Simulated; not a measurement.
# Calculated records

## Stretching the Tl chain started as a zigzag

The cell holds 2 atoms: 2 Tl. Its edges and angles: a = 9.000 Å, b = 7.500 Å, c = 4.001 Å, α = 90.0°, β = 90.0°, γ = 90.0°. Vacuum lies along a and b. The structure's axis is c.

```xyz
2
Lattice="9.0000 0.0000 0.0000 0.0000 7.5000 0.0000 0.0000 0.0000 4.0012" Properties=species:S:1:pos:R:3
Tl    3.2555    3.7500    0.0000
Tl    5.7445    3.7500    2.0006
```

* method: DFT PBE, plane waves, PAW; relaxation at a fixed period (and 3 further levels or steps)
* program: unnamed code
* settings of one run: stretch 1.3, cutoff 420 eV, 1×1×20 k-mesh, Fermi-Dirac occupations, smearing width 0.05 eV, collinear spin, starting moments 0.5 0.5 μB
* cost: 20 runs, 11 min in all on 4 threads of Arm Neoverse V2, shared host (the runs of this entry)
* notes: In doubt: warnings of the run leave room for a lower electronic state (in some of the runs), so energies may not be the lowest and differences between runs may mislead. Values taken over the cell’s volume include its vacuum. The program’s warnings: earlier solves read negative, negative dielectric reading and seeded moment not kept. Spin-orbit coupling is left out. Spin-orbit coupling is left out, which matters for the bands of heavy atoms.
* relaxed cell length: 3.078 Å
* conductance at period × 0.88: 4.00 G₀
* conductance at period × 1.0: 4.00 G₀
* conductance at period × 1.13: 4.00 G₀
* conductance at period × 1.3: 3.62 G₀
* absolute moment at period × 0.88: 0 μB
* absolute moment at period × 1.0: 0 μB
* absolute moment at period × 1.3: 0 μB

No moment survives at any length. At the relaxed period it forms two rows 3.14 Å apart, with 3.50 Å between atoms of unlike rows and 3.08 Å along a row: two rows, each more tightly bound in itself than to the other.

[Logs are printed without paths, hosts, clocks, repeated set-up lines and the standing remarks that a program may print on its own settings, such as how far it seeks lower states.]

[Hosts, paths, dates, database ids (printed as entryN), source tags and the programs' standing remarks are cut or masked in the printed files.]
